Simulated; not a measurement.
# SnH2 (model cell, started as rutile): phonon inputs changed

Aim: a phonon run on SnH2 (model cell, started as rutile) at the usual settings, then tests of other inputs against it.

Calculated with an electronic-structure code; DFT PBE, scalar-relativistic, plane waves, PAW.

The structure was built from a prototype and need not be the compound's stable phase.

## Step 1: Starting point

It takes space group P4_2/mnm (No. 136, tetragonal). The conventional cell has a = 4.858 Å, b = 4.858 Å, c = 3.642 Å, α = 90.00°, β = 90.00°, γ = 90.00°. Nearest to Sn lie 6 H at 2.14 to 2.24 Å. Nearest to H lie 3 Sn at 2.14 to 2.24 Å. Farther neighbours are not listed.

As a file:

```cif
data_structure
_symmetry_space_group_name_H-M 'P4_2/mnm'
_symmetry_Int_Tables_number 136
_cell_length_a 4.8576
_cell_length_b 4.8576
_cell_length_c 3.6420
_cell_angle_alpha 90.000
_cell_angle_beta 90.000
_cell_angle_gamma 90.000
_cell_volume 85.94
loop_
_atom_site_label
_atom_site_type_symbol
_atom_site_symmetry_multiplicity
_atom_site_Wyckoff_symbol
_atom_site_fract_x
_atom_site_fract_y
_atom_site_fract_z
_atom_site_occupancy
Sn1 Sn 2 a 0.00000 0.00000 0.00000 1
H1 H 4 f 0.31107 0.31107 0.00000 1
```

## Step 2: Linear response at the zone centre

The cell comes from relaxations at this level that are not shown. The zone centre comes first: it holds the modes that light can see, as far as symmetry allows. No field response is asked, since the mesh shows no gap.

File input.yaml:

```yaml
crystal:
  lattice:
    - [4.8575969519, 0.0, 0.0]
    - [0.0, 4.8575969519, 0.0]
    - [0.0, 0.0, 3.6419952209]
  atoms:
    - { symbol: Sn, position: [0.0, 0.0, 0.0] }
    - { symbol: Sn, position: [0.5, 0.5, 0.5] }
    - { symbol: H, position: [0.3110725174, 0.3110725174, 0.0] }
    - { symbol: H, position: [0.6889274826, 0.6889274826, 0.0] }
    - { symbol: H, position: [0.8110725174, 0.1889274826, 0.5] }
    - { symbol: H, position: [0.1889274826, 0.8110725174, 0.5] }
kpoints:
  mp_grid: { grid: [8, 8, 12] }
hamiltonian:
  xc: pbe
scf:
  occupations: { method: methfessel_paxton, width: 0.2 }
output:
  eigenvalues: true
phonons:
  method: dfpt
```

On the command line:

```console
$ dft run input.yaml --threads 8 --pin off --max-ram 14336MiB --backend cpu --events-out ev --progress --plain --runs-dir out
```

Numbers of over 12 decimals in the logs are rounded to 6 here.

What it wrote:

```text
zone centre: on kpoints.mp_grid the ground state, and the responses unless they are solved on pairs of k-points, stand on 238 of the mesh's 768 k-points, reduced under 2 symmetry operations, with k and −k counted as one. Each operation leaves every solved displacement unchanged or reverses it
Engine: dft, aarch64-unknown-linux-gnu
Pseudopotentials: kind: paw
Pseudopotential: Sn, paw, valence charge 14, recommended cutoff 420 eV (normal), Sn.paw
Pseudopotential: H, paw, valence charge 1, recommended cutoff 420 eV (normal), H.paw
Functional definition: PBE
  parameter kappa = 0.804
  parameter beta = 0.066725
  exchange = pbe_x(kappa = kappa, mu = beta*pi^2/3)
  correlation = pbe_c(beta = beta)
Crystal: 6 atoms, lattice volume = 85.937 Å³
Basis set: ecut = 420 eV, 1665 PW (Γ), exchange–correlation on 72×72×60 points (8 copies of the dense FFT grid, shifted against one another)
Bands: 22, of which v1, the nominal top of the filled ones, is band 16 counted from 1 (15 counted from 0)
Symmetry: 16 space group operations
k-points: 238 of 768 (irreducible under 2 space group operations, time reversal used)
Non-local potential: Sn, projectors of the file, l = 0: 2, l = 1: 2, l = 2: 2, l = 3: 2
Non-local potential: H, projectors of the file, l = 0: 2, l = 1: 1
PAW form: soft (Blöchl's): semilocal exchange-correlation on the pseudo side does not see the compensation charge
PAW one-centre angular grid: Sn, 590 points (default); XC on 64 Gauss nodes
PAW one-centre angular grid: H, 110 points (default); XC on 64 Gauss nodes
Initial density: superposition of atomic densities (neutral atoms: chi_scale 0, normalization atom), corrected by the library's trained network
Initial wavefunctions: pseudopotential atomic-orbital guess
Functional: x = pbe(κ = 0.804, μ = 0.219515), c = pbe(β = 0.066725)
SCF iter   1: F=—  HF=-12109.071632 eV  |F-HF|=—  |Δ(HF+E_count)|=         —  Δρ=3.14e-3  dr2=1.05e-2  ethr=1.77e-3  ⟨swp⟩=5.7  Hψ=24835  notcnv=0
preconditioner: auto → Kerker (q_TF=auto, 2.314 Å⁻¹)  [metal: Δε(μ)=0.058 eV  Ē_g=18.854 eV  σ=0.200 eV  W_gap=0.24  n_scr=18 (ndim 8)  ℏωp=22.7 eV  f_vac=0.000  D(μ)=1.24/eV (n_scr^D=4)]
SCF iter   2: F=—  HF=-12109.068323 eV  |F-HF|=—  |Δ(HF+E_count)|=   3.31e-3  S|Δr|=    0.00e0  Δρ=1.62e-3  dr2=2.76e-3  ethr=3.28e-5  ⟨swp⟩=2.1  Hψ=10882  notcnv=0
SCF iter   3: F=—  HF=-12109.067769 eV  |F-HF|=—  |Δ(HF+E_count)|=   5.53e-4  S|Δr|=    0.00e0  Δρ=4.39e-4  dr2=2.61e-4  ethr=8.62e-6  ⟨swp⟩=2.2  Hψ=6181  notcnv=0
SCF iter   4: F=—  HF=-12109.067717 eV  |F-HF|=—  |Δ(HF+E_count)|=   5.25e-5  S|Δr|=    0.00e0  Δρ=2.12e-4  dr2=4.50e-5  ethr=8.16e-7  ⟨swp⟩=3.0  Hψ=9060  notcnv=0
SCF iter   5: F=—  HF=-12109.067720 eV  |F-HF|=—  |Δ(HF+E_count)|=   3.66e-6  S|Δr|=    0.00e0  Δρ=5.33e-5  dr2=1.79e-6  ethr=1.41e-7  ⟨swp⟩=2.0  Hψ=8706  notcnv=0
SCF iter   6: F=—  HF=-12109.067720 eV  |F-HF|=—  |Δ(HF+E_count)|=   2.74e-7  S|Δr|=    0.00e0  Δρ=1.41e-5  dr2=1.45e-7  ethr=5.59e-9  ⟨swp⟩=2.0  Hψ=8852  notcnv=0
SCF iter   7: F=—  HF=-12109.067720 eV  |F-HF|=—  |Δ(HF+E_count)|=   1.60e-8  S|Δr|=    0.00e0  Δρ=2.17e-6  dr2=4.67e-9  ethr=4.52e-10  ⟨swp⟩=2.0  Hψ=8871  notcnv=0
SCF iter   8: F=—  HF=-12109.067720 eV  |F-HF|=—  |Δ(HF+E_count)|=   3.75e-9  S|Δr|=    0.00e0  Δρ=9.06e-7  dr2=9.31e-10  ethr=1.46e-11  ⟨swp⟩=2.0  Hψ=6520  notcnv=0
SCF iter   9: F=—  HF=-12109.067720 eV  |F-HF|=—  |Δ(HF+E_count)|=  5.28e-11  S|Δr|=    0.00e0  Δρ=1.34e-7  dr2=2.83e-11  ethr=2.91e-12  ⟨swp⟩=2.0  Hψ=8863  notcnv=0
SCF iter  10: F=-12109.067720 eV  HF=-12109.067720 eV  |F-HF|=3.64e-12  |Δ(HF+E_count)|=  2.18e-11  S|Δr|=    0.00e0  Δρ=3.43e-8  dr2=1.32e-12  ethr=1.00e-12  ⟨swp⟩=8.4  Hψ=24509  notcnv=0
SCF 1 converged in 10 iterations: F = -12109.067720 eV  dr2 = 1.32e-12
  greatest PAW one-centre occupation: 0.992 electrons in one spin orbital (limit 2), on the Sn atom at site 1 (counted from 0), in its partial waves of l = 2
DFPT response loops at Γ: preconditioner auto → Kerker (q_TF=auto, 2.314 Å⁻¹) (partly filled bands, converged f_vac=0.000); β = 1.00, the filter's whole step (`scf.mixing.beta` (0.50) is not read by the response loops under this deck's `scf.mixing.preconditioner`; to damp them name `kerker` or `kerker_dos`, under which they read `scf.mixing.beta`, and type it under 1.00, their step now; both keys bind the ground state too); Broyden in place of MSR1
SCF converged after 10 iterations
Stability not checked: this state was not tested for a lower state beside it, because cold or Methfessel-Paxton smearing, or corrected tetrahedra, fill the levels in a way that the test cannot read (fill_not_monotonic; see scf.lower_state_search)
Free energy (F): -12109.067720 eV
Harris-Foulkes:  -12109.067720 eV  (|F-HF|=3.64e-12)
Internal energy: -12109.069345 eV  (E = F + TS)
E sigma→0 (E₀):  -12109.068126 eV
Entropy (-TS):   0.001625 eV (0.271 meV/atom)
Fermi energy:    6.895419 eV
--- Per-component energies (eV) ---
  E_band       = -282.055524
  E_kinetic    = 421.490338
  E_local      = -2210.347009  (includes V_loc(G=0)·N_el)
  E_nonlocal   = -60.262016
  E_hartree    = 1254.335675
  E_xc         = -800.154407
  E_vxc        = -236.766980  (∫ρ·V_xc dr)
  E_paw        = -8269.598129  (= ΣΔE_a)
  E_vpaw       = -704.836984  (= ΣTr[D̂ρ^β])
  E_aug_tail   = -0.004216  (compensation charges beyond the density's cutoff)
  E_ewald      = -2444.529580
  E_smearing   = 0.001625  (= −TS)
  E_closure    = 0.000000  (closes the sum)
  Σ components = -12109.067720   (vs F -12109.067720, Δ=0.00e0)
--- Band table (eV; the first three rows and the last of 238) ---
  k-point 0: bands = [... 12 lower, 1.4516, 1.4516, 4.8987, 8.2632, 8.8632, 9.2457, 9.2457, 11.3586, ... 2 higher]
  k-point 1: bands = [... 12 lower, 1.5200, 1.5200, 4.3957, 8.5324, 8.9366, 9.2945, 9.2945, 9.9684, ... 2 higher]
  k-point 2: bands = [... 12 lower, 1.7182, 1.7182, 3.3133, 8.3856, 9.0210, 9.1570, 9.3599, 9.3599, ... 2 higher]
  k-point 237: bands = [... 12 lower, 1.7839, 1.7839, 2.1277, 2.1277, 5.7684, 5.7684, 12.2162, 12.2162, ... 2 higher]
--- Phonons (Γ-DFPT): 4 representative perturbations + reference, on 238 of 768 k-points (Σ response iterations 12) ---
  k mesh reduced under 2 symmetry operations, with k and −k counted as one. Each operation leaves every solved displacement unchanged or reverses it
  ASR residual: 2.373e-5 → 0.000e0 eV/Å²; symmetrization residual: 5.584e-7 eV/Å²
  ASR residual per site (eV/Å²): 2.37e-5 2.37e-5 2.88e-6 2.88e-6 2.88e-6 2.88e-6
  Γ frequencies (cm⁻¹): -557.38 -342.61 0.00 0.00 0.00 72.08 97.54 97.54 237.18 237.18 265.76 450.48 450.48 570.75 570.75 621.38 658.08 976.83
  non-analytic LO–TO correction: not included (Born effective charges unavailable; polar crystals: no LO–TO splitting at Γ)
```

Wall time 53 s (8 threads of Arm Neoverse N1, shared host); peak memory 1.7 GiB.

This step gave:

- volume per atom: 14.32 Å³
- gap on the k-mesh: 0 eV
- sum-rule residual before enforcement: 2.37e-5 eV/Å²
- point group: 4/mmm
- highest optical mode at the zone centre (no LO-TO term): 976.8 cm⁻¹
- lowest optical zone-centre mode: -557.4 cm⁻¹

Patterns of degenerate modes are one choice out of their space. Modes at Γ, with each element's share of the kinetic energy (negative means imaginary):

```
mode  frequency (cm⁻¹)  symmetry  Sn %  H %
   1            -557.4       B1u     1   99
   2            -342.6       A2u     2   98
   3               0.0  acoustic    98    2
   4               0.0  acoustic    98    2
   5               0.0  acoustic    98    2
   6              72.1       B1u    99    1
   7              97.5        Eu    89   11
   8              97.5        Eu    89   11
   9             237.2        Eu    11   89
  10             237.2        Eu    11   89
  11             265.8       B1g     0  100
  12             450.5        Eu     1   99
  13             450.5        Eu     1   99
  14             570.8        Eg     0  100
  15             570.8        Eg     0  100
  16             621.4       A2g     0  100
  17             658.1       B2g     0  100
  18             976.8       A1g     0  100
```

Displacements in mode 1 (-557.4 cm⁻¹), the largest set to 1:
```
Sn1  0.00  0.00  0.02
Sn2  0.00  0.00 -0.02
H3   0.00  0.00  1.00
H4   0.00  0.00  1.00
H5   0.00  0.00 -1.00
H6   0.00  0.00 -1.00
```

Displacements in mode 18 (976.8 cm⁻¹), the largest set to 1:
```
Sn1  0.00  0.00  0.00
Sn2  0.00  0.00  0.00
H3   1.00  1.00  0.00
H4  -1.00 -1.00  0.00
H5   1.00 -1.00  0.00
H6  -1.00  1.00  0.00
```

Before it was imposed, the acoustic sum rule was missed by 2.4e-5 eV/Å². Small misses are needed for a sound result but don't prove that mesh and cutoff are converged. The lowest optical mode is imaginary, 557.4i cm⁻¹, so the energy falls along it.

## Step 3: Response at finite wavevector

Stability and thermal properties need the whole zone. Linear response on a 2×2×4 q mesh gives force constants as far as a supercell of that size would.

Edit input.yaml of step 2 so:

```diff
@@ -22 +22,9 @@
   method: dfpt
+  qmesh: [2, 2, 4]
+  temperatures: { t_max: 1000, t_step: 50 }
+  qpath:
+    path:
+      - [[0.0, 0.0, 0.0], [0.0, 0.5, 0.0], [0.5, 0.5, 0.0], [0.0, 0.0, 0.0], [0.0, 0.0, 0.5], [0.0, 0.5, 0.5], [0.5, 0.5, 0.5], [0.0, 0.0, 0.5]]
+      - [[0.0, 0.5, 0.0], [0.0, 0.5, 0.5]]
+      - [[0.5, 0.5, 0.0], [0.5, 0.5, 0.5]]
+    npoints: 10
```

What it wrote:

```text
Warning: phonons: the dynamical matrix that this run interpolates holds no multipole term above the dipole-dipole one, and a site of this crystal is no centre of inversion, so its interpolated transverse optical and acoustic branches and sound speeds can stay off near Gamma, and the density of states and the thermodynamics with them. What a run solves at a wave vector of phonons.qpoints, Gamma apart, where the deck admits one, is free of this, and under fd what a larger phonons.supercell samples
[...]
Crystal: 6 atoms, lattice volume = 85.937 Å³
Basis set: ecut = 420 eV, 1665 PW (Γ), exchange–correlation on 72×72×60 points (8 copies of the dense FFT grid, shifted against one another)
Bands: 22, of which v1, the nominal top of the filled ones, is band 16 counted from 1 (15 counted from 0)
Symmetry: 16 space group operations
k-points: 105 of 768
[...]
SCF iter   1: F=—  HF=-12109.071649 eV  |F-HF|=—  |Δ(HF+E_count)|=         —  Δρ=3.14e-3  dr2=1.05e-2  ethr=1.77e-3  ⟨swp⟩=5.8  Hψ=10977  notcnv=0
[...]
SCF iter  10: F=-12109.067720 eV  HF=-12109.067720 eV  |F-HF|=1.09e-11  |Δ(HF+E_count)|=  1.46e-11  S|Δr|=    0.00e0  Δρ=3.40e-8  dr2=1.30e-12  ethr=1.00e-12  ⟨swp⟩=8.3  Hψ=10693  notcnv=0
SCF 1 converged in 10 iterations: F = -12109.067720 eV  dr2 = 1.30e-12
[...]
iter 1 solved again at ethr=3.11e-7 eV; its pass at ethr=3.10e-3 eV (dr2=9.95e-5 eV) is discarded
SCF iter   1: F=—  HF=-12109.067721 eV  |F-HF|=—  |Δ(HF+E_count)|=         —  Δρ=2.23e-6  dr2=3.76e-9  ethr=3.11e-7  ⟨swp⟩=2.8  Hψ=16418  notcnv=0
eigensolver tolerance schedule: the retry pair's looser diagonalisation over-reported the residual by 26461.20 of it (diagonalisation noise at an unbounded share of the residual, at the tolerance the schedule requests for it); recorded, not acted on — ethr = c·dr2/N_el stays at c = 1.0e-1
[...]
SCF iter   2: F=—  HF=-12109.067720 eV  |F-HF|=—  |Δ(HF+E_count)|=   1.26e-6  S|Δr|=    0.00e0  Δρ=1.14e-6  dr2=8.13e-10  ethr=1.17e-11  ⟨swp⟩=4.3  Hψ=5869  notcnv=0
[...]
SCF iter   7: F=-12109.067720 eV  HF=-12109.067720 eV  |F-HF|=3.64e-12  |Δ(HF+E_count)|=  1.82e-12  S|Δr|=    0.00e0  Δρ=1.10e-7  dr2=9.15e-12  ethr=1.00e-12  ⟨swp⟩=1.8  Hψ=3021  notcnv=0
SCF 2 converged in 7 iterations: F = -12109.067720 eV  dr2 = 9.15e-12
phonons: the bands overlap, so this run is a metal and interpolates without the dipole-dipole term. If the crystal is really an insulator or semiconductor, its LO-TO splitting is missing
NSCF: frozen V_eff on 105 k-points
[...]
DFPT response loops at q = (0, 0, 0) (fractional): preconditioner auto → Kerker (q_TF=auto, 2.314 Å⁻¹) (partly filled bands, converged f_vac=0.000); β = 1.00, the filter's whole step (`scf.mixing.beta` (0.50) is not read by the response loops under this deck's `scf.mixing.preconditioner`; to damp them name `kerker` or `kerker_dos`, under which they read `scf.mixing.beta`, and type it under 1.00, their step now; both keys bind the ground state too); Broyden in place of MSR1
[...]
SCF converged after 10 iterations
[...]
Free energy (F): -12109.067720 eV
[...]
Internal energy: -12109.069345 eV  (E = F + TS)
E sigma→0 (E₀):  -12109.068126 eV
Entropy (-TS):   0.001625 eV (0.271 meV/atom)
Fermi energy:    6.895419 eV
[...]
--- Band table (eV; the first three rows and the last of 105) ---
  k-point 0: bands = [... 12 lower, 1.4516, 1.4516, 4.8987, 8.2632, 8.8632, 9.2457, 9.2457, 11.3586, ... 2 higher]
  k-point 1: bands = [... 12 lower, 1.5200, 1.5200, 4.3957, 8.5324, 8.9366, 9.2945, 9.2945, 9.9684, ... 2 higher]
  k-point 2: bands = [... 12 lower, 1.7182, 1.7182, 3.3133, 8.3856, 9.0210, 9.1570, 9.3599, 9.3599, ... 2 higher]
  k-point 104: bands = [... 12 lower, 1.7839, 1.7839, 2.1277, 2.1277, 5.7684, 5.7684, 12.2162, 12.2162, ... 2 higher]
--- Phonons (Γ-DFPT): 4 representative perturbations + reference (Σ response iterations 12) ---
  ASR residual: 2.403e-5 → 0.000e0 eV/Å²; symmetrization residual: 5.512e-7 eV/Å²
  ASR residual per site (eV/Å²): 2.40e-5 2.40e-5 2.87e-6 2.87e-6 2.87e-6 2.87e-6
[...]
--- Phonons (arbitrary-q DFPT): 9 irreducible q on the 2×2×4 mesh ---
  q = [0.0000, 0.0000, 0.0000] (star 1, of the zone-centre solve; hermiticity 2.91e-7, symmetrization 8.05e-12): -557.38 -342.61 -0.00 0.00 0.00 72.08 97.54 97.54 237.18 237.18 265.76 450.48 450.48 570.75 570.75 621.38 658.08 976.83
  q = [0.0000, 0.0000, 0.2500] (star 2, 4 solved perturbations in 1320 linear systems a pass and spin channel, the states on 408 of 768 k-point pairs; hermiticity 2.40e-7, symmetrization 1.41e-11): -463.02 -426.38 -426.38 -289.81 34.96 34.96 92.36 110.22 110.47 110.47 265.28 420.35 420.35 568.35 568.76 568.76 689.70 956.75
[...]
q = [0.0000, -0.5000, 0.0000] (star 2, 6 solved perturbations on 238 of 768 k-point pairs; hermiticity 3.94e-7, symmetrization 7.37e-13): -345.82 -345.82 40.36 40.36 53.02 53.02 73.98 73.98 225.91 225.91 361.79 361.79 540.61 540.61 586.54 586.54 798.23 798.23
[...]
sum rule: each row above includes the acoustic sum rule's correction from the zone centre's row sums; it moved no ω² by more than (0.96 cm⁻¹)²
  mesh force constants: q→R imaginary residual 1.40e-17; ASR residual 2.403e-5 → 0.000e0 eV/Å²; symmetrization residual 3.553e-15 eV/Å²
  interpolated dispersion: 93 rows × 18 modes
  density of states and harmonic sums: on the 14×14×20 q-mesh, interpolated from the force constants of a 2×2×4 supercell (no non-analytic term)
  largest difference from the sums on the solved wave vectors: F 3.41e-2 eV, S 3.26e-5 and C_V 8.23e-6 eV/K
  zero-point energy: 0.325762 eV/cell   skipped modes (ω ≤ 0): 1209, of them read as no rigid motion or as one in doubt: 1206 (3.085e0 modes/cell left out, lowest -804.78 cm⁻¹)   left out of the sums: 1.71e-1 of the cell's modes: C_V's classical limit lies that fraction below 3 k_B per atom; for a crystal, a wire or a layer, F and S can be off by more, and a phonons.interpolated_qmesh denser along its periods is the remedy for the sampling
```

Run time: 8.1 min. Hardware: 8 threads; peak memory 2.1 GiB.

Numbers from this step:

- sum-rule residual before enforcement: 2.40e-5 eV/Å²
- lowest frequency on the path: -804.8 cm⁻¹
- highest frequency on the path or at a solved wavevector: 976.8 cm⁻¹
- lowest mode on the q mesh (acoustic modes at Γ apart): -804.8 cm⁻¹

[end of part 1 of 2]

[Logs are printed without paths, hosts, clocks, repeated set-up lines and the standing remarks that a program may print on its own settings, such as how far it seeks lower states.]

[Hosts, paths, dates, database ids (printed as entryN), source tags and the programs' standing remarks are cut or masked in the printed files.]
